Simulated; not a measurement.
# Simulated STM of Rh(100)-(2x1)-Ag surface alloy, part 3 of 3

What would an STM show on Rh(100)-(2x1)-Ag surface alloy at several biases?

Plane-wave DFT, PBE-D3(BJ), built-in PAW (the session's first sound run).

So far, work function, upper face (eV): step 2 (relaxing the slab) 4.79; step 3 (band densities for the images) 4.82.

## 4. Another functional: hamiltonian.xc = "r2scan"

This step: plane-wave DFT, r2SCAN, built-in PAW; Tersoff-Hamann images, but for the change named below.

The geometry is kept and the functional is r2SCAN; other changes against the main runs: but for the change named below files, cutoff 420 → 500 and no dispersion term, which doesn't act on the electrons.

Input file input.yaml:

```yaml
crystal:
  lattice:
    - [5.374011537, 0.0, 0.0]
    - [0.0, 2.6870057685, 0.0]
    - [0.0, 0.0, 23.048]
  atoms:
    - { symbol: Rh, position: [0.25, 0.5, 0.3687955571] }
    - { symbol: Rh, position: [0.75, 0.5, 0.3687955571] }
    - { symbol: Rh, position: [0.0, 0.0, 0.451232211] }
    - { symbol: Rh, position: [0.5, 0.0, 0.451232211] }
    - { symbol: Rh, position: [0.2505255301, 0.5, 0.5330350121] }
    - { symbol: Rh, position: [0.7494744699, 0.5, 0.5330350121] }
    - { symbol: Rh, position: [0.0, 0.0, 0.6114989265] }
    - { symbol: Ag, position: [0.5, 0.0, 0.6270254053] }
kpoints:
  mp_grid: { grid: [12, 22, 1] }
hamiltonian:
  xc: r2scan
scf:
  occupations: { method: fermi_dirac, width: 0.05 }
  convergence: { dr2_threshold: 1.0e-09 }
  n_extra_bands: 18
efield:
  axis: 3
  dipole_correction: true
  ramp_position: 0.97
  ramp_width: 0.06
output:
  band_densities: [{ e_range: [-0.5, 0] }, { e_range: [0, 0.5] }]
  write_potential: true
  write_density: true
  volumetric_format: npy
```

Started as:

```
$ dft run input.yaml --threads 4 --pin off --max-ram 6144MiB --backend cpu --events-out ev --progress --plain --runs-dir out
```

Numbers of over 12 decimals in the logs are rounded to 6 here.

Log:

```text
[...]
Crystal: 8 atoms, lattice volume = 332.813 Å³
Basis set: ecut = 500 eV, 8411 PW (Γ), exchange–correlation on 160×80×720 points (64 copies of the dense FFT grid, shifted against one another)
Bands: 87, of which v1, the nominal top of the filled ones, is band 69 counted from 1 (68 counted from 0)
Symmetry: 4 space group operations
[...]
k-points: 84 of 264
[...]
SCF iter   1: F=—  HF=-52506.278447 eV  |F-HF|=—  |Δ(HF+E_count)|=         —  Δρ=1.23e-2  dr2=2.55e0  dr2_τ=8.07e-2  ethr=1.77e-3  p=0.032 e·Å  D=1.74e-2 V/Å  ΔV_dip=-0.40 eV  dr2_dipole=6.69e-1  V_vac-E_F(+/−)=4.64/5.05 eV  ⟨swp⟩=8.1  Hψ=32121  notcnv=0  defer=287
[...]
SCF iter  16: F=-52506.318838 eV  HF=-52506.318838 eV  |F-HF|=8.08e-10  |Δ(HF+E_count)|=  4.00e-10  Δρ=2.60e-7  dr2=8.12e-10  dr2_τ=1.84e-11  ethr=1.00e-12  p=0.018 e·Å  D=9.98e-3 V/Å  ΔV_dip=-0.23 eV  dr2_dipole=1.34e-11  V_vac-E_F(+/−)=4.80/5.03 eV  ⟨swp⟩=4.5  Hψ=17552  notcnv=0
SCF 1 converged in 16 iterations: F = -52506.318838 eV  dr2 = 8.12e-10
[...]
SCF converged after 16 iterations
an eigenvalue changed by more than its tolerance at an iteration that met the thresholds in force, so the SCF went on 2 times, its first undamped step at iteration 13: the last check found none over its tolerance
Free energy (F): -52506.318838 eV
[...]
Internal energy: -52506.214184 eV  (E = F + TS)
E sigma→0 (E₀):  -52506.266511 eV
Entropy (-TS):   -0.104653 eV (-13.082 meV/atom)
Fermi energy:    4.034131 eV
Dipole field:    D = 0.009977 V/Å  (p = 0.018350 e·Å, saw-weighted, corrected)
Work function:   Φ+ = 4.8006 eV   Φ− = 5.0305 eV
[...]
--- Band table (eV; the first three rows and the last of 84) ---
  k-point 0: bands = [... 65 lower, 3.5365, 3.7689, 3.8767, 3.9225, 4.2429, 4.3780, 4.6171, 4.7309, ... 14 higher]
  k-point 1: bands = [... 65 lower, 3.5540, 3.6034, 3.9015, 4.0618, 4.1759, 4.1972, 4.5240, 4.6478, ... 14 higher]
  k-point 2: bands = [... 65 lower, 3.3472, 3.6754, 3.8382, 4.0051, 4.0506, 4.1063, 4.2978, 4.4698, ... 14 higher]
  k-point 83: bands = [... 65 lower, 4.0889, 4.0947, 4.1632, 4.5730, 4.5936, 4.7609, 4.8412, 7.6275, ... 14 higher]
--- Band densities, each state counted as filled ---
  window                                       electrons  max residual (eV)  cut levels
  e_range: [-0.5, 0]                            6.946970             2.8e-6           0
  e_range: [0, 0.5]                             5.151515             1.0e-4           0
```

Wall time 3.8 min (4 threads of Arm Neoverse V2, shared host); peak memory 3.6 GiB.

Numbers from this step:

```yaml
energy_at_zero_smearing: -52506.2665 eV
work_function_upper_face: 4.801 eV
dipole_along_the_normal: 0.01835 e·Å
decay_constant_at_minus_0p5_v: 1.226 Å⁻¹
decay_constant_at_plus_0p5_v: 1.152 Å⁻¹
step_between_the_vacuum_levels: -0.2299 eV
```

Tip height over the top atom over a1 and a2. Constant current at the density 1.637e-04 e/Å^3, sample bias -0.5 V.

Ten even steps from '0' (2.93 Å) to '9' (3.09 Å):
```
99875422222222245789
99875322122212235789
99865321111111235689
99865321111111235689
98764311111111134678
98764211000001124678
88764210000000124678
88754210000000124578
88754210000000124578
88753210000000123578
88754210000000124578
88754210000000124578
88764210000000124678
98764211000001124678
98764311111111134678
99865321111111235689
99865321111111235689
99875322122212235789
99875422222222245789
99875422222222245789
```
Columns: a1 from 0 to 0.95; rows upwards: a2 from 0 to 0.95.

Tip height over the top atom over a1 and a2. Constant current at the density 1.476e-04 e/Å^3, sample bias +0.5 V.

Ten even steps from '0' (2.92 Å) to '9' (3.09 Å):
```
22234567899987654322
22233467899987643322
22223457899987543222
11223456889886543221
11122356788876532211
01112346788876432111
00011345678765431100
00001245677765421000
00001235677765321000
00001235677765321000
00001235677765321000
00001245677765421000
00011345678765431100
01112346788876432111
11122356788876532211
11223456889886543221
22223457899987543222
22233467899987643322
22234567899987654322
22234567899987654322
```
Columns: a1 from 0 to 0.95; rows upwards: a2 from 0 to 0.95.

The work function comes to 4.80 eV, -0.02 eV from the first level.

## 5. Another functional: hamiltonian.xc = "lda"

This step: plane-wave DFT, LDA, built-in PAW; Tersoff-Hamann images, but for the change named below.

The geometry is kept and the functional is LDA; other changes against the main runs: but for the change named below files and no dispersion term, which doesn't act on the electrons.

Changes to input.yaml since step 4:

```diff
@@ -17,3 +17,3 @@
 hamiltonian:
-  xc: r2scan
+  xc: lda
 scf:
```

Log:

```text
[...]
Crystal: 8 atoms, lattice volume = 332.813 Å³
Basis set: ecut = 420 eV, 6513 PW (Γ)
Bands: 87, of which v1, the nominal top of the filled ones, is band 69 counted from 1 (68 counted from 0)
Symmetry: 4 space group operations
[...]
k-points: 84 of 264
[...]
SCF iter   1: F=—  HF=-51403.424458 eV  |F-HF|=—  |Δ(HF+E_count)|=         —  Δρ=1.32e-2  dr2=3.70e0  ethr=1.77e-3  p=0.032 e·Å  D=1.74e-2 V/Å  ΔV_dip=-0.40 eV  dr2_dipole=1.03e0  V_vac-E_F(+/−)=4.66/5.06 eV  ⟨swp⟩=8.5  Hψ=35193  notcnv=0  defer=253
[...]
SCF iter  12: F=-51403.303373 eV  HF=-51403.303373 eV  |F-HF|=3.56e-9  |Δ(HF+E_count)|=   1.21e-8  Δρ=3.52e-7  dr2=6.93e-10  ethr=1.00e-12  p=0.015 e·Å  D=8.13e-3 V/Å  ΔV_dip=-0.19 eV  dr2_dipole=7.25e-12  V_vac-E_F(+/−)=5.23/5.42 eV  ⟨swp⟩=15.0  Hψ=27396  notcnv=0
SCF 1 converged in 12 iterations: F = -51403.303373 eV  dr2 = 6.93e-10
[...]
SCF converged after 12 iterations
Free energy (F): -51403.303373 eV
[...]
Internal energy: -51403.193152 eV  (E = F + TS)
E sigma→0 (E₀):  -51403.248262 eV
Entropy (-TS):   -0.110221 eV (-13.778 meV/atom)
Fermi energy:    3.712703 eV
Dipole field:    D = 0.008124 V/Å  (p = 0.014942 e·Å, saw-weighted, corrected)
Work function:   Φ+ = 5.2303 eV   Φ− = 5.4176 eV
[...]
--- Band table (eV; the first three rows and the last of 84) ---
  k-point 0: bands = [... 65 lower, 3.2417, 3.3942, 3.5528, 3.6291, 3.9509, 4.0366, 4.2972, 4.3646, ... 14 higher]
  k-point 1: bands = [... 65 lower, 3.2245, 3.2944, 3.5799, 3.7444, 3.8353, 3.8966, 4.1879, 4.2723, ... 14 higher]
  k-point 2: bands = [... 65 lower, 3.0210, 3.3819, 3.5023, 3.6806, 3.7562, 3.7707, 3.9404, 4.1368, ... 14 higher]
  k-point 83: bands = [... 65 lower, 3.7782, 3.7872, 3.8596, 4.2316, 4.2386, 4.3951, 4.4932, 7.0389, ... 14 higher]
--- Band densities, each state counted as filled ---
  window                                       electrons  max residual (eV)  cut levels
  e_range: [-0.5, 0]                            7.037879             5.6e-6           0
  e_range: [0, 0.5]                             5.613636             4.5e-5           0
```

Elapsed: 89 s, on 4 threads; peak memory 2.6 GiB; 5.9 min of CPU time.

Numbers from this step:

| Quantity | Value |
| --- | --- |
| energy at zero smearing | -51403.2483 eV |
| work function, upper face | 5.230 eV |
| work function, lower face | 5.418 eV |
| dipole along the normal | 0.01494 e·Å |
| decay constant at -0.5 V | 1.252 Å⁻¹ |
| decay constant at +0.5 V | 1.201 Å⁻¹ |
| step between the vacuum levels | -0.1872 eV |

Tip height over the top atom over a1 and a2. Constant current at the density 1.646e-04 e/Å^3, sample bias -0.5 V.

Ten even steps from '_' (2.93 Å) to '@' (3.09 Å):
```
@@@@%%**==--::::::::::::::--==**%%@@
@@@@%%**==::::::::::::::::::==**%%@@
@@@@##**==::......::......::==**##@@
@@%%##++--::..............::--++##%%
@@%%##++--::..__......__..::--++##%%
%%%%##++--..______________..--++##%%
%%%%**==::..______________..::==**%%
%%##**==::..______________..::==**##
%%##**==::..______________..::==**##
%%##**==::..______________..::==**##
%%%%**==::..______________..::==**%%
%%%%##++--..______________..--++##%%
@@%%##++--::..__......__..::--++##%%
@@%%##++--::..............::--++##%%
@@@@##**==::......::......::==**##@@
@@@@%%**==::::::::::::::::::==**%%@@
@@@@%%**==--::::::::::::::--==**%%@@
@@@@%%**==--::::::::::::::--==**%%@@
```
Columns: a1 from 0 to 0.944; rows upwards: a2 from 0 to 0.944.

Tip height over the top atom over a1 and a2. Constant current at the density 1.210e-04 e/Å^3, sample bias +0.5 V.

Ten even steps from '_' (2.92 Å) to '@' (3.10 Å):
```
--------==++##%%@@@@@@%%##++==------
--------==++**%%@@@@@@%%**++==------
::::::----==**##%%@@%%##**==----::::
::::::::--==++##%%%%%%##++==--::::::
........::--++**##%%##**++--::......
..........--==**######**==--........
________..::==++**##**++==::..______
________..::--++******++--::..______
__________::--++******++--::________
________..::--++******++--::..______
________..::==++**##**++==::..______
..........--==**######**==--........
........::--++**##%%##**++--::......
::::::::--==++##%%%%%%##++==--::::::
::::::----==**##%%@@%%##**==----::::
--------==++**%%@@@@@@%%**++==------
--------==++##%%@@@@@@%%##++==------
--------==++##%%@@@@@@%%##++==------
```
Columns: a1 from 0 to 0.944; rows upwards: a2 from 0 to 0.944.

The work function comes to 5.23 eV, +0.41 eV from the first level.

## 6. A changed input

This step: plane-wave DFT, PBE-D3(BJ), built-in PAW; Tersoff-Hamann images.

A run with a changed input: it repeats the earlier run that gave the images with kpoints.mp_grid.grid from [12, 22, 1] to [3, 6, 1]; its output block differs too.

Changes to input.yaml since step 5:

```diff
@@ -15,5 +15,6 @@
 kpoints:
-  mp_grid: { grid: [12, 22, 1] }
+  mp_grid: { grid: [3, 6, 1] }
 hamiltonian:
-  xc: lda
+  xc: pbe
+  dispersion: d3bj
 scf:
```

Log:

```text
[...]
Crystal: 8 atoms, lattice volume = 332.813 Å³
Basis set: ecut = 420 eV, 6513 PW (Γ)
Bands: 87, of which v1, the nominal top of the filled ones, is band 69 counted from 1 (68 counted from 0)
Symmetry: 4 space group operations
[...]
k-points: 8 of 18
[...]
SCF iter   1: F=—  HF=-52410.170626 eV  |F-HF|=—  |Δ(HF+E_count)|=         —  Δρ=1.45e-2  dr2=5.64e0  ethr=1.77e-3  p=0.032 e·Å  D=1.74e-2 V/Å  ΔV_dip=-0.40 eV  dr2_dipole=1.60e0  V_vac-E_F(+/−)=4.44/4.84 eV  ⟨swp⟩=7.9  Hψ=3011  notcnv=0  defer=31
[...]
SCF iter  13: F=-52410.097694 eV  HF=-52410.097694 eV  |F-HF|=5.82e-11  |Δ(HF+E_count)|=   5.87e-9  Δρ=1.52e-7  dr2=1.65e-10  ethr=1.00e-12  p=0.019 e·Å  D=1.03e-2 V/Å  ΔV_dip=-0.24 eV  dr2_dipole=1.27e-11  V_vac-E_F(+/−)=4.74/4.97 eV  ⟨swp⟩=13.9  Hψ=2210  notcnv=0
SCF 1 converged in 13 iterations: F = -52410.097694 eV  dr2 = 1.65e-10
[...]
SCF converged after 13 iterations
Free energy (F): -52410.097694 eV
[...]
Internal energy: -52409.964976 eV  (E = F + TS)
E sigma→0 (E₀):  -52410.031335 eV
Entropy (-TS):   -0.132718 eV (-16.590 meV/atom)
Fermi energy:    4.131877 eV
Dipole field:    D = 0.010286 V/Å  (p = 0.018918 e·Å, saw-weighted, corrected)
Work function:   Φ+ = 4.7375 eV   Φ− = 4.9745 eV
[...]
--- Band table (eV; the first three rows and the last of 8) ---
  k-point 0: bands = [... 65 lower, 3.6678, 3.8422, 3.9870, 4.0732, 4.3928, 4.4511, 4.7185, 4.7905, ... 14 higher]
  k-point 1: bands = [... 65 lower, 3.3027, 3.7793, 3.8394, 3.9627, 4.1367, 4.2330, 4.4134, 4.5463, ... 14 higher]
  k-point 2: bands = [... 65 lower, 3.8035, 4.0482, 4.1588, 4.2544, 4.3805, 4.6244, 4.6747, 4.7659, ... 14 higher]
  k-point 7: bands = [... 65 lower, 4.0662, 4.2360, 4.4731, 4.6506, 4.7296, 4.7326, 5.0342, 7.2479, ... 14 higher]
--- Band densities, each state counted as filled ---
  window                                       electrons  max residual (eV)  cut levels
  e_range: [-0.5, 0]                            7.333333             2.8e-6           0
  e_range: [0, 0.5]                             6.000000             3.6e-5           0
```

Elapsed: 8.5 s, on 4 threads; peak memory 0.9 GiB.

| quantity | this run | earlier run | difference |
| --- | --- | --- | --- |
| work function, upper face (eV) | 4.737 | 4.822 | -0.084 |
| work function, lower face (eV) | 4.975 | 5.030 | -0.055 |
| dipole along the normal (e·Å) | 0.01892 | 0.01657 | 0.0023 |
| decay constant at -0.5 V (Å⁻¹) | 1.272 | 1.195 | 0.077 |
| corrugation at -0.5 V, setpoint from 3 Å (Å) | 0.2037 | 0.1603 | 0.043 |
| decay constant at +0.5 V (Å⁻¹) | 1.120 | 1.134 | -0.014 |
| corrugation at +0.5 V, setpoint from 3 Å (Å) | 0.1657 | 0.1867 | -0.021 |

What moves beyond 0.01 in its unit (for the dipole 0.5 % and 5e-5 e·Å, for corrugations under 0.1 Å a tenth of their size): dipole along the normal (+0.00235 e·Å), work function, upper face (-0.0845 eV), decay constant at -0.5 V (+0.077 Å⁻¹), work function, lower face (-0.0551 eV) and corrugation at -0.5 V, setpoint from 3 Å (+0.0435 Å), among others.

The change shows in the results, which are not taken further.

## 7. A changed input

Another changed input: it repeats the earlier run that gave the images with kpoints.mp_grid.grid from [12, 22, 1] to [6, 11, 1] and basis.xc_grid to 1; its output block differs too.

Changes to input.yaml since step 6:

```diff
@@ -15,3 +15,3 @@
 kpoints:
-  mp_grid: { grid: [3, 6, 1] }
+  mp_grid: { grid: [6, 11, 1] }
 hamiltonian:
@@ -33 +33,3 @@
   volumetric_format: npy
+basis:
+  xc_grid: 1
```

Log:

```text
[...]
Crystal: 8 atoms, lattice volume = 332.813 Å³
Basis set: ecut = 420 eV, 6513 PW (Γ)
Bands: 87, of which v1, the nominal top of the filled ones, is band 69 counted from 1 (68 counted from 0)
Symmetry: 4 space group operations
[...]
k-points: 24 of 66
[...]
SCF iter   1: F=—  HF=-52410.347939 eV  |F-HF|=—  |Δ(HF+E_count)|=         —  Δρ=1.09e-2  dr2=3.13e0  ethr=1.77e-3  p=0.032 e·Å  D=1.74e-2 V/Å  ΔV_dip=-0.40 eV  dr2_dipole=8.63e-1  V_vac-E_F(+/−)=4.41/4.81 eV  ⟨swp⟩=8.2  Hψ=9431  notcnv=0  defer=91
[...]
SCF iter  12: F=-52410.295426 eV  HF=-52410.295426 eV  |F-HF|=1.05e-9  |Δ(HF+E_count)|=   8.77e-9  Δρ=1.72e-7  dr2=2.15e-10  ethr=1.00e-12  p=0.016 e·Å  D=8.82e-3 V/Å  ΔV_dip=-0.20 eV  dr2_dipole=1.84e-14  V_vac-E_F(+/−)=4.79/4.99 eV  ⟨swp⟩=13.9  Hψ=7049  notcnv=0
SCF 1 converged in 12 iterations: F = -52410.295426 eV  dr2 = 2.15e-10
[...]
SCF converged after 12 iterations
Free energy (F): -52410.295426 eV
[...]
Internal energy: -52410.185476 eV  (E = F + TS)
E sigma→0 (E₀):  -52410.240451 eV
Entropy (-TS):   -0.109950 eV (-13.744 meV/atom)
Fermi energy:    4.118678 eV
Dipole field:    D = 0.008818 V/Å  (p = 0.016219 e·Å, saw-weighted, corrected)
Work function:   Φ+ = 4.7905 eV   Φ− = 4.9937 eV
[...]
--- Band table (eV; the first three rows and the last of 24) ---
  k-point 0: bands = [... 65 lower, 3.6321, 3.8013, 3.9452, 4.0156, 4.3309, 4.4293, 4.6809, 4.7567, ... 14 higher]
  k-point 1: bands = [... 65 lower, 3.4214, 3.7704, 3.9000, 4.0701, 4.1396, 4.1636, 4.3353, 4.5255, ... 14 higher]
  k-point 2: bands = [... 65 lower, 3.2610, 3.6946, 3.8293, 3.8861, 4.0967, 4.2909, 4.4138, 4.4937, ... 14 higher]
  k-point 23: bands = [... 65 lower, 4.0355, 4.1327, 4.2817, 4.5657, 4.5821, 4.7513, 4.8254, 6.5355, ... 14 higher]
--- Band densities, each state counted as filled ---
  window                                       electrons  max residual (eV)  cut levels
  e_range: [-0.5, 0]                            6.636364             3.2e-6           0
  e_range: [0, 0.5]                             6.181818             3.4e-4           0
```

Elapsed: 26 s, on 4 threads; peak memory 1.2 GiB.

| quantity | this run | earlier run | difference |
| --- | --- | --- | --- |
| work function, upper face (eV) | 4.790 | 4.822 | -0.031 |
| work function, lower face (eV) | 4.994 | 5.030 | -0.036 |
| dipole along the normal (e·Å) | 0.01622 | 0.01657 | -3.5e-4 |
| decay constant at -0.5 V (Å⁻¹) | 1.201 | 1.195 | 0.0069 |
| corrugation at -0.5 V, setpoint from 3 Å (Å) | 0.2312 | 0.1603 | 0.071 |
| decay constant at +0.5 V (Å⁻¹) | 1.136 | 1.134 | 0.0020 |
| corrugation at +0.5 V, setpoint from 3 Å (Å) | 0.2085 | 0.1867 | 0.022 |

What moves beyond 0.01 in its unit (for the dipole 0.5 % and 5e-5 e·Å, for corrugations under 0.1 Å a tenth of their size): corrugation at -0.5 V, setpoint from 3 Å (+0.071 Å), dipole along the normal (-0.000352 e·Å), work function, lower face (-0.0359 eV), work function, upper face (-0.0315 eV) and corrugation at +0.5 V, setpoint from 3 Å (+0.0218 Å).

The change shows in the results, which are not taken further.

## 8. Results

```yaml
work_function: 4.82 eV
filled_states_sample_bias_minus_0p1_v_setpoint_the_mean_density_at_3_a: corrugation 0.11 Å, highest over Ag
filled_states_sample_bias_minus_0p1_v_setpoint_the_mean_density_at_5_a: corrugation 0.049 Å, highest over Ag
filled_states_sample_bias_minus_0p5_v_setpoint_the_mean_density_at_3_a: corrugation 0.16 Å, highest over Rh
filled_states_sample_bias_minus_0p5_v_setpoint_the_mean_density_at_5_a: corrugation 0.077 Å, highest over Rh
filled_states_sample_bias_minus_1_v_setpoint_the_mean_density_at_3_a: corrugation 0.072 Å, highest over Rh
filled_states_sample_bias_minus_1_v_setpoint_the_mean_density_at_5_a: corrugation 0.0088 Å, too flat to name a site
empty_states_sample_bias_plus_0p1_v_setpoint_the_mean_density_at_3_a: corrugation 0.23 Å, highest over Ag
empty_states_sample_bias_plus_0p1_v_setpoint_the_mean_density_at_5_a: corrugation 0.16 Å, highest over Ag
empty_states_sample_bias_plus_0p5_v_setpoint_the_mean_density_at_3_a: corrugation 0.19 Å, highest over Ag
empty_states_sample_bias_plus_0p5_v_setpoint_the_mean_density_at_5_a: corrugation 0.080 Å, highest over Ag
empty_states_sample_bias_plus_1_v_setpoint_the_mean_density_at_3_a: corrugation 0.19 Å, highest over Ag
empty_states_sample_bias_plus_1_v_setpoint_the_mean_density_at_5_a: corrugation 0.076 Å, highest over Ag
```

The bright spots lie over Ag or, by bias and height, over Rh in the filled states and over Ag in the empty states, with corrugations from 0.0088 to 0.23 Å. Between 3 and 5 Å the density falls as exp(−2κz) with κ from 1.09 to 1.21 Å⁻¹, so the current drops by a factor of 8.9 to 11 per ångström. Windows of 0.1 eV or less hold few states of the mesh, so their images are sensitive to sampling. The Tersoff-Hamann model takes an s-wave tip and leaves out forces between tip and sample. The in-plane cell was held at the value typed in, not relaxed. Spin-orbit coupling is left out, which matters for the bands of elements this heavy.

[Logs are printed without paths, hosts, clocks, repeated set-up lines and the standing remarks that a program may print on its own settings, such as how far it seeks lower states.]

[Hosts, paths, dates, database ids (printed as entryN), source tags and the programs' standing remarks are cut or masked in the printed files.]
